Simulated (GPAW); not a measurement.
Computed results, one entry a study.

```json
{"subject": "Hf2COS MXene monolayer: work function by functional and basis", "lattice_ang": [[3.3434, 0.0, 0.0], [-1.6717, 2.8955, 0.0], [0.0, 0.0, 19.2107]], "atoms": [["S", 0.3333, 0.6667, 0.3644], ["Hf", 0.6667, 0.3333, 0.4477], ["C", 1.0, 1.0, 0.5166], ["Hf", 0.3333, 0.6667, 0.5886], ["O", 0.6667, 0.3333, 0.6356]], "method": "GPAW, PAW setups; slab in vacuum (and 2 further levels or steps)", "program": "GPAW 26.7.0", "settings_of_one_run": "mode pw, cutoff 500 eV, PBE, k mesh (12, 12), fermi-dirac smearing, smearing width 0.05 eV, nbands 160, dipole on, probe 4.8 Å, vac 7 Å", "cost": "10 runs, 22 min in all on 1 thread of AMD EPYC 9B14 (Zen 4), shared host (the runs of this entry)", "notes": "The relaxation of atoms and cell ran in a fully periodic cell without the dipole layer, so the atoms of this polar layer felt a small spurious field. The layer’s cell and atoms come from the relaxation; spin-orbit coupling and temperature are left out.", "results": {"work_function_upper_and_lower_face": "4.653 and 6.029 eV", "dipole_along_the_normal": "0.0735 e Å"}}
```

[Logs are printed without paths, hosts, clocks, repeated set-up lines and the standing remarks that a program may print on its own settings, such as how far it seeks lower states.]

[Hosts, paths, dates, database ids (printed as entryN), source tags and the programs' standing remarks are cut or masked in the printed files.]
